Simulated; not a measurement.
Records of electronic-structure calculations.

**CaCrSiH: relaxing a made-up structure**

Symmetry: P-6m2, No. 187, hexagonal system. The conventional cell has a = 4.235 Å, b = 4.235 Å, c = 3.939 Å, α = 90.00°, β = 90.00°, γ = 120.00°. Cr has 2 H at 1.97 Å and 3 Si at 2.45 Å nearest. Ca has 3 H at 2.45 Å and 6 Cr at 3.14 Å and 6 Si at 3.14 Å nearest. Nearest to Si lie 3 Cr at 2.45 Å and 6 Ca at 3.14 Å and 6 H at 3.14 Å. H has 2 Cr at 1.97 Å and 3 Ca at 2.45 Å nearest. Farther neighbours are not listed.

| Property | Result |
| --- | --- |
| method | DFT, PBEsol, plane-wave PAW, files of the set soft_1, scalar-relativistic, ferromagnetic start, cell and ions relaxed at zero pressure; PAW set soft_1 |
| program | unnamed code |
| settings | cutoff 420 eV, 8×8×6 k-mesh, Fermi-Dirac occupations, smearing width 0.05 eV, collinear spin, PAW set soft 1, starting moments 3 0 0 0 μB |
| cost | 1 run, 43 s in all on 4 threads of Arm Neoverse V1, shared host (the runs of this entry) |
| notes | The run is spin-polarised, with a total moment of 3.00 μB a cell (absolute 3.70). |
| space group, relaxed | P-6m2 |
| conventional cell | a = 4.235, b = 4.235, c = 3.939 Å; α = 90.0°, β = 90.0°, γ = 120.0° |
| volume per atom | 15.30 Å³ (guess 16.16) |
| total moment | 3.00 μB in the cell of 4 atoms |

CaCrSiH relaxes to P-6m2 with a = 4.235, b = 4.235 and c = 3.939 Å. The guessed volume was 6 % too large.

[Hosts, paths, dates, database ids (printed as entryN), source tags and the programs' standing remarks are cut or masked in the printed files.]
